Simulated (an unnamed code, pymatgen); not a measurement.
# Powder indexing, worked

A single-phase powder gives the lines below with neutrons of λ = 1.225 Å. It contains Sn, As, Cu and Li. Its calculated density is 6.67 g/cm³.

The pattern is calculated, not measured: kinematic powder neutron diffraction, constant wavelength, bound coherent scattering lengths of natural elements, Lorentz factor 1/(sin² θ cos θ), nuclear scattering alone (pymatgen; isotropic B of 0.85 Å² (Sn), 1.01 Å² (As), 0.86 Å² (Cu) and 1.59 Å² (Li)). In this Laue class inequivalent planes fall at the same angle; a line is named by one strong member, which may differ between radiations. Listed are the 25 strongest lines between 10° and 65°.

2θ in degrees (relative intensity): 10.138 (5.4), 19.936 (28), 20.357 (7.9), 22.413 (91), 28.644 (69), 30.742 (22), 34.893 (100), 36.428 (2.5), 36.913 (63), 40.510 (6.5), 40.733 (11), 41.869 (25), 45.746 (27), 46.350 (4.8), 47.180 (55), 51.701 (31), 52.436 (1.7), 54.514 (6.9), 55.605 (28), 56.652 (31), 58.798 (32), 59.305 (3.0), 62.570 (30), 63.897 (40), 64.541 (6.8)

Q: What are the crystal system, the lattice parameters and the possible space groups?

A cell with hexagonal axes accounts for every line: 1/d² = 4(h² + hk + k²)/(3a²) + l²/c². Least squares over the listed lines gives 4/(3a²) = 0.079869 and 1/c² = 0.020810 Å⁻².

| 2θ (°) | 1/d² obs | hkl | 1/d² calc |
| --- | --- | --- | --- |
| 10.138 | 0.02081 | 001 | 0.02081 |
| 19.936 | 0.07987 | 100 | 0.07987 |
| 20.357 | 0.08324 | 002 | 0.08324 |
| 22.413 | 0.10068 | 101 | 0.10068 |
| 28.644 | 0.16311 | 102 | 0.16311 |
| 30.742 | 0.18728 | 003 | 0.18729 |
| 34.893 | 0.23960 | 110 | 0.23961 |
| 36.428 | 0.26042 | 111 | 0.26042 |
| 36.913 | 0.26716 | 103 | 0.26716 |
| 40.510 | 0.31948 | 200 | 0.31948 |
| 40.733 | 0.32285 | 112 | 0.32285 |
| 41.869 | 0.34029 | 201 | 0.34029 |
| 45.746 | 0.40271 | 022 | 0.40272 |
| 46.350 | 0.41283 | 104 | 0.41283 |

(The table shows the first 14 lines; the rest index alike.) Cell: a = 4.0858 Å, c = 6.9321 Å; volume 100.2 Å³.

In the true structure no condition holds for general hkl: the lattice is primitive. The space group sets no further condition on zones or rows. Absences alone leave P3, P-3, P312, P321, P3m1, P31m, P-31m, P-3m1, P6, P-6, P6/m, P622, P6mm, P-6m2, P-62m and P6/mmm; intensities must choose among them.

The cell's mass is ρV/1.6605 = 403 u, which 1 × LiCu2SnAs2 (402.59 u each) matches.

Structure used (LiCu2SnAs2, P-3m1 (no. 164)):

| site | atom | x | y | z |
| --- | --- | --- | --- | --- |
| 1a | Sn | 0 | 0 | 0 |
| 2d | As | 2/3 | 1/3 | 0.2655 |
| 2d | Cu | 2/3 | 1/3 | 0.6290 |
| 1b | Li | 0 | 0 | 1/2 |

A made-up structure: cell and coordinates come from a PBEsol relaxation of a made-up starting structure.

Run times and hardware (LiCu2SnAs2), all on 4 threads of AMD EPYC 7B13 (Zen 3), shared host:

| program | run | level | atoms | k-mesh | cutoff | wall time |
| --- | --- | --- | --- | --- | --- | --- |
| pymatgen | neutron powder pattern | – | – | – | – | 1.3 s |
| unnamed code | cell relaxation | PBEsol, spin-polarised | 6 | 8×8×4 | 420 eV | 41 s |

[A formula made up here can match a known compound.]
